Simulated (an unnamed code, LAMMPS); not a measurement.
# Amorphous 96SiO2-4P2O5 (mol %) (88 atoms): geometry optimisation, part 2 of 4

Aim: bring amorphous 96SiO2-4P2O5 (mol %) (88 atoms) to a nearby minimum of the energy and see what moves.

unnamed code; Kohn-Sham DFT, PBE, PAW (set soft_2), plane waves.

The cell: 27 Si, 2 P and 59 O. The quench rate of 50 K/ps is orders of magnitude faster than experiment. The starting topology of bonds comes from the classical model. Only the Γ point is sampled in the main run, in a cell whose shortest periodic width is 11 Å.

So far. Step 3 (Single point at the start): Neighbours are counted within 2.16 Å (O-Si), 1.98 Å (O-P).

**4. Cell and atoms relaxed**

The cell is relaxed with the atoms, since the starting lattice needn't suit this functional.

input.yaml

```yaml
crystal:
  lattice:
    - [10.9769, 0.0, 0.0]
    - [0.0, 10.9769, 0.0]
    - [0.0, 0.0, 10.9769]
  atoms:
    [... the 88 atom lines of step 3 ...]
kpoints:
  mp_grid: { grid: [1, 1, 1] }
hamiltonian:
  xc: pbe
scf:
  occupations: { method: fermi_dirac, width: 0.025 }
output:
  forces: true
relax:
  f_tol: 0.04
  max_steps: 250
  cell: {}
```

Started as:

```console
dft run input.yaml --threads 4 --pin off --max-ram 8192MiB --backend cpu --events-out ev --progress --plain --runs-dir out
```

Numbers of over 12 decimals in the logs are rounded to 6 here.

Output:

```text
[...]
Crystal: 88 atoms, lattice volume = 1322.632 Å³
Basis set: ecut = 420 eV, 25725 PW (Γ), exchange–correlation on 150×150×150 points (8 copies of the dense FFT grid, shifted against one another)
Bands: 324, of which v1, the nominal top of the filled ones, is band 236 counted from 1 (235 counted from 0)
Symmetry: 1 space group operations
[...]
k-points: 1
[...]
SCF iter   1: F=—  HF=-52238.681965 eV  |F-HF|=—  |Δ(HF+E_count)|=         —  Δρ=2.37e-3  dr2=8.87e-2  ethr=1.77e-3  ⟨swp⟩=7.0  Hψ=1705  notcnv=0  defer=56
[...]
SCF iter   8: F=-52238.678406 eV  HF=-52238.678406 eV  |F-HF|=4.72e-9  |Δ(HF+E_count)|=   1.87e-8  Δρ=1.83e-6  dr2=3.20e-8  ethr=2.12e-11  ⟨swp⟩=3.0  Hψ=1156  notcnv=0
SCF 1 converged in 8 iterations: F = -52238.678406 eV  dr2 = 3.20e-8
[...]
relax step   1: F+E_penalty+E_count = -52238.67840604 eV  Δ(F+E_penalty+E_count) = +0.000e0 eV  max|allowed force component| = 3.001e0 eV/Å  Δτ_max = 0.0000 Å  P = +1.486 GPa  Ω = 1322.632 Å³  (8 SCF iters, dr2 threshold 1.00e-7 eV, accepted)
[... from here on, the SCF cycles and remarks between the steps are left out ...]
relax step   2: F+E_penalty+E_count = -52241.10862449 eV  Δ(F+E_penalty+E_count) = -2.430e0 eV  max|allowed force component| = 1.929e0 eV/Å  Δτ_max = 0.0834 Å  P = +0.778 GPa  Ω = 1321.095 Å³  energy of the carried Pulay correction = +5.238e-3 eV  (7 SCF iters, dr2 threshold 8.80e-6 eV, accepted)
relax step   3: F+E_penalty+E_count = -52243.62853862 eV  Δ(F+E_penalty+E_count) = -2.520e0 eV  max|allowed force component| = 6.391e-1 eV/Å  Δτ_max = 0.1543 Å  P = +0.120 GPa  Ω = 1295.954 Å³  energy of the carried Pulay correction = +9.179e-2 eV  (8 SCF iters, dr2 threshold 8.80e-6 eV, accepted)
relax step   4: F+E_penalty+E_count = -52243.90731766 eV  Δ(F+E_penalty+E_count) = -2.788e-1 eV  max|allowed force component| = 4.370e-1 eV/Å  Δτ_max = 0.0611 Å  P = -0.211 GPa  Ω = 1290.368 Å³  energy of the carried Pulay correction = +1.112e-1 eV  (6 SCF iters, dr2 threshold 8.80e-6 eV, accepted)
relax step   5: F+E_penalty+E_count = -52244.08468344 eV  Δ(F+E_penalty+E_count) = -1.774e-1 eV  max|allowed force component| = 2.318e-1 eV/Å  Δτ_max = 0.0503 Å  P = -0.037 GPa  Ω = 1280.853 Å³  energy of the carried Pulay correction = +1.446e-1 eV  (6 SCF iters, dr2 threshold 8.80e-6 eV, accepted)
relax step   6: F+E_penalty+E_count = -52244.29466698 eV  Δ(F+E_penalty+E_count) = -2.100e-1 eV  max|allowed force component| = 6.491e-1 eV/Å  Δτ_max = 0.2000 Å  P = -0.028 GPa  Ω = 1278.488 Å³  energy of the carried Pulay correction = +1.529e-1 eV  (8 SCF iters, dr2 threshold 3.36e-6 eV, accepted)
relax step   7: F+E_penalty+E_count = -52244.36784419 eV  Δ(F+E_penalty+E_count) = -7.318e-2 eV  max|allowed force component| = 3.193e-1 eV/Å  Δτ_max = 0.1714 Å  P = -0.212 GPa  Ω = 1275.587 Å³  energy of the carried Pulay correction = +1.631e-1 eV  (7 SCF iters, dr2 threshold 8.80e-6 eV, accepted)
relax step   8: F+E_penalty+E_count = -52244.40277648 eV  Δ(F+E_penalty+E_count) = -3.493e-2 eV  max|allowed force component| = 2.113e-1 eV/Å  Δτ_max = 0.0311 Å  P = +0.306 GPa  Ω = 1273.413 Å³  energy of the carried Pulay correction = +1.708e-1 eV  (6 SCF iters, dr2 threshold 6.37e-6 eV, accepted)
relax step   9: F+E_penalty+E_count = -52244.44406566 eV  Δ(F+E_penalty+E_count) = -4.129e-2 eV  max|allowed force component| = 9.812e-2 eV/Å  Δτ_max = 0.1206 Å  P = -0.045 GPa  Ω = 1275.818 Å³  energy of the carried Pulay correction = +1.623e-1 eV  (7 SCF iters, dr2 threshold 2.79e-6 eV, accepted)
relax step  10: F+E_penalty+E_count = -52244.45220043 eV  Δ(F+E_penalty+E_count) = -8.135e-3 eV  max|allowed force component| = 1.104e-1 eV/Å  Δτ_max = 0.0277 Å  P = -0.003 GPa  Ω = 1274.715 Å³  energy of the carried Pulay correction = +1.662e-1 eV  (7 SCF iters, dr2 threshold 6.02e-7 eV, accepted)
relax step  11: F+E_penalty+E_count = -52244.45268113 eV  Δ(F+E_penalty+E_count) = -4.807e-4 eV  max|allowed force component| = 2.561e-2 eV/Å  Δτ_max = 0.0153 Å  P = -0.010 GPa  Ω = 1274.762 Å³  energy of the carried Pulay correction = +1.661e-1 eV  (6 SCF iters, dr2 threshold 7.62e-7 eV, accepted)
relax step  12: F+E_penalty+E_count = -52244.46683943 eV  Δ(F+E_penalty+E_count) = -1.416e-2 eV  max|allowed force component| = 2.483e-2 eV/Å  Δτ_max = 0.0000 Å  P = -0.067 GPa  Ω = 1274.762 Å³  stress off target by 3.47e-1 GPa  SCF on the basis re-selected at this cell (its energy is not comparable with the rows above)  (8 SCF iters)
relax step  13: F+E_penalty+E_count = -52244.48635434 eV  Δ(F+E_penalty+E_count) = -1.951e-2 eV  max|allowed force component| = 4.550e-2 eV/Å  Δτ_max = 0.0326 Å  P = +0.012 GPa  Ω = 1272.451 Å³  energy of the carried Pulay correction = +7.309e-3 eV  (7 SCF iters, dr2 threshold 3.01e-7 eV, accepted)
relax step  14: F+E_penalty+E_count = -52244.48738815 eV  Δ(F+E_penalty+E_count) = -1.034e-3 eV  max|allowed force component| = 1.979e-2 eV/Å  Δτ_max = 0.0093 Å  P = -0.001 GPa  Ω = 1272.449 Å³  energy of the carried Pulay correction = +7.381e-3 eV  (7 SCF iters, dr2 threshold 1.29e-7 eV, accepted)
relax step  15: F+E_penalty+E_count = -52244.48500829 eV  Δ(F+E_penalty+E_count) = +2.380e-3 eV  max|allowed force component| = 1.973e-2 eV/Å  Δτ_max = 0.0000 Å  P = -0.009 GPa  Ω = 1272.449 Å³  stress off target by 3.54e-2 GPa  SCF on the basis re-selected at this cell (its energy is not comparable with the rows above)  (6 SCF iters)
basis re-selected at this cell: Δ(F+E_penalty+E_count) = +2.380e-3 eV, ΔP = -0.008 GPa vs the last step (what re-selecting the basis moved, of the pressure what is left beyond the Pulay correction that the steps carried, after the strain that the cell walked since its last selection, [...]
SCF converged after 6 iterations
Free energy (F): -52244.485008 eV
[...]
Internal energy: -52244.485008 eV  (E = F + TS)
E sigma→0 (E₀):  -52244.485008 eV
Fermi energy:    4.410795 eV
[...]
--- Forces (eV/Å), atoms counted from 1 ---
  atom   1  Si    -0.00091048     0.00067826     0.00035454
  atom   2  Si    -0.00378252     0.00402431    -0.00012831
  atom   3  Si     0.00142374    -0.00108385    -0.00036855
  atom   4  Si     0.00027903    -0.00010033    -0.00041407
  atom   5  Si    -0.00178934    -0.00316118     0.00170972
  atom   6  Si     0.00008914     0.00376382     0.00227253
  atom   7  Si    -0.00039124    -0.00123668     0.00144846
  atom   8  Si    -0.00011305    -0.00083953     0.00267536
  atom   9  Si     0.00305831    -0.00433021     0.00222935
  atom  10  Si     0.00357665     0.00086545     0.00564789
  atom  11  Si     0.00154092     0.00263252    -0.00020732
  atom  12  Si    -0.00035279     0.00340432     0.00130130
  atom  13  Si    -0.00384210    -0.00315775    -0.00631575
  atom  14  Si     0.00015420     0.00385690    -0.00005173
[...]
atom  87  O      0.00017793    -0.00132899    -0.00029459
  atom  88  O      0.00518914    -0.00087127     0.00198104
  max |Σ_I F_I| component: 1.89e-5 eV/Å
--- Stress (GPa, compression-positive) ---
       -0.023119      -0.004230      -0.005607
       -0.004233      -0.032392      -0.007808
       -0.005608      -0.007808       0.028042
  P = ⅓ Tr σ = -0.0092 GPa (-0.092 kbar)
--- Relaxed structure (13 steps of the walk, 13 accepted, 2 SCFs on fresh bases) ---
  F+E_penalty+E_count = -52244.48500829 eV   max|allowed force component| = 1.973e-2 eV/Å   (the final SCF, on the basis selected at the relaxed cell)
  cell:  # Å, volume = 1272.4495 Å³
    - [10.694163, -0.181896, -0.094546]
    - [-0.181896, 10.402852, -0.145184]
    - [-0.094546, -0.145184, 11.444080]
  atoms:
    - { symbol: Si, position: [0.288308, 0.901466, 0.954557] }
    - { symbol: Si, position: [0.025148, 0.249073, 0.414434] }
    - { symbol: Si, position: [0.065623, 0.242918, 0.135424] }
    - { symbol: Si, position: [0.291795, 0.176903, 0.998821] }
[...]
- { symbol: O, position: [0.797313, 0.518765, 0.033206] }
```

It took 97 s on 4 threads of AMD EPYC 9R14 (Zen 4), shared host; peak memory 1.6 GiB; 6 min of CPU time.

The steps of the relaxation:

```csv
step,energy less that of the first step (eV),largest force component (eV/Å),pressure (GPa),volume (Å³)
1,0.0000,3.0009,1.49,1322.63
2,-2.4302,1.9292,0.78,1321.10
3,-4.9501,0.6391,0.12,1295.95
4,-5.2289,0.4370,-0.21,1290.37
5,-5.4063,0.2318,-0.04,1280.85
6,-5.6163,0.6491,-0.03,1278.49
7,-5.6894,0.3193,-0.21,1275.59
8,-5.7244,0.2113,0.31,1273.41
9,-5.7657,0.0981,-0.04,1275.82
10,-5.7738,0.1104,0.00,1274.72
11,-5.7743,0.0256,-0.01,1274.76
12*,-5.7884,0.0248,-0.07,1274.76
13,-5.8079,0.0455,0.01,1272.45
14,-5.8090,0.0198,0.00,1272.45
15*,-5.8066,0.0197,-0.01,1272.45
```

Relaxation steps marked * repeat the geometry before them on a plane-wave basis chosen anew for their cell, so energy and pressure can jump there.

```csv
cell as run,before,after,change
a (Å),10.977,10.696,-2.6 %
b (Å),10.977,10.405,-5.2 %
c (Å),10.977,11.445,+4.3 %
α (°),90.00,91.52,+1.7 %
β (°),90.00,90.97,+1.1 %
γ (°),90.00,91.97,+2.2 %
volume (Å³/atom),15.03,14.46,-3.8 %
```

The atoms that moved most (Å, as changes of fractional coordinates times the final cell):

```csv
atom,dx,dy,dz,length
O32,-0.111,0.561,-0.324,0.657
O53,0.203,0.423,-0.005,0.469
O59,0.307,0.175,-0.221,0.417
O48,0.161,-0.147,-0.303,0.373
O57,0.273,0.229,0.013,0.356
O37,-0.077,-0.249,-0.234,0.350
O55,-0.072,0.125,-0.303,0.335
O68,-0.159,0.021,0.294,0.335
```

The relaxation changed the energy by -66.0 meV/atom, and atoms moved by 0.22 Å r.m.s., 0.66 Å at most.

**5. Distances and neighbours after relaxation**

Bonds before and after, by the cutoffs listed below:

```csv
pair,bonds before,bonds after,mean before (Å),mean after (Å),spread before (Å),spread after (Å)
O-Si,109,109,1.631,1.637,0.058,0.031
O-P,8,8,1.534,1.555,0.023,0.041
```

Density 2.30 g/cm³, 14.46 Å³ an atom.

Pair distribution functions g(r), in bins of 0.2 Å:

```csv
r (Å),total,O-O,O-Si,O-P,Si-Si,Si-P,P-P
1.40,0.06,0.00,0.00,1.97,0.00,0.00,0.00
1.60,5.31,0.00,12.01,12.22,0.00,0.00,0.00
1.80,0.39,0.00,0.95,0.00,0.00,0.00,0.00
2.00,0.00,0.00,0.00,0.00,0.00,0.00,0.00
2.20,0.00,0.00,0.00,0.00,0.00,0.00,0.00
2.40,0.18,0.40,0.00,0.00,0.00,0.00,0.00
2.60,2.28,5.07,0.00,0.00,0.00,0.00,0.00
2.80,0.96,1.92,0.04,0.00,0.85,0.00,0.00
3.00,0.72,0.48,0.17,0.45,3.53,6.15,0.00
3.20,0.69,0.45,0.39,0.44,3.15,0.96,0.00
3.40,0.70,0.53,1.08,0.72,0.00,0.00,0.00
3.60,0.85,0.84,1.10,0.65,0.00,0.00,0.00
3.80,0.89,0.54,1.45,1.46,0.10,0.00,0.00
4.00,1.21,0.44,2.18,1.60,0.60,0.58,0.00
4.20,1.36,0.87,1.90,2.90,1.02,0.00,0.00
4.40,1.00,0.95,0.94,0.65,1.59,1.44,0.00
4.60,0.98,1.35,0.66,0.61,0.85,0.00,12.10
4.80,0.99,1.41,0.49,1.11,0.96,2.01,0.00
5.00,1.07,1.44,0.63,1.04,1.22,1.49,0.00
```

Bonds by pair of elements; cutoffs follow the first minimum of g(r), held within bounds set by covalent radii, and pairs that aren't listed don't count as bonded:

```csv
pair A-B,cutoff (Å),bonds,mean length (Å),spread (Å),shortest (Å),B about A,A about B
O-Si,2.12,109,1.64,0.031,1.59,1.85,4.04
O-P,2.02,8,1.55,0.041,1.47,0.136,4
```

How many atoms have how many bonded neighbours:

```csv
element,mean,1,2,4,5
O,1.98,1,58,0,0
P,4,0,0,2,0
Si,4.04,0,0,26,1
```

Bond angles (no mean is given where the spread exceeds 20°):

```csv
angle,count,mean (°),spread (°)
O-Si-O,166,109,7.7
Si-O-Si,51,144,14.8
O-P-O,12,109,6.1
P-O-Si,7,140,6
```

Oxygen atoms by the number of network formers (Si, P, Ge, B, Al, As, Ga) bound to them:

```csv
network formers bound to O,O atoms,per cent
0,0,0
1,1,1.7
2,58,98.3
```

Network units: each former by its oxygen neighbours and how many of them bridge to another former:

```csv
former,O neighbours,bridging O,atoms
Si,4,4,26
Si,5,5,1
P,4,3,1
P,4,4,1
```

Bond length by coordination (bonds to H left out):

```csv
element,coordination,atoms,mean bond length (Å)
O,1,1,1.47
O,2,58,1.63
Si,4,26,1.63
Si,5,1,1.73
```

Rings of the network by King's shortest-path rule, up to 12 atoms, one path for each pair of neighbours; H, halogens, alkali and alkaline-earth atoms are left out, and the last column divides by all other atoms, bonded or not:

```csv
ring size (atoms),rings,per network atom
6,2,0.023
8,5,0.057
10,12,0.136
12,10,0.114
```

For some of the pairs, g(r) has its first main peak near 2.6 Å (O-O), 1.6 Å (O-Si), 1.6 Å (O-P), 3.1 Å (Si-Si) and 3.0 Å (Si-P). With the cutoffs above, 98 % of O atoms have 2, all P atoms have 4 and 96 % of Si atoms have 4 bonded neighbours. The O-Si-O angle averages 109° with a spread of 8°. 98 % of the oxygens bridge two formers (Si and P) and 2 % are non-bridging. The commonest Si unit has 4 oxygens, 4 of them shared with other formers (26 of 27 atoms). Rings of 10 atoms are the most common (41 % of those counted); sizes run from 6 to 12, where the search stops.

(Part 2 of 4 ends here.)

[Logs are printed without paths, hosts, clocks, repeated set-up lines and the standing remarks that a program may print on its own settings, such as how far it seeks lower states.]

[Hosts, paths, dates, database ids (printed as entryN), source tags and the programs' standing remarks are cut or masked in the printed files.]
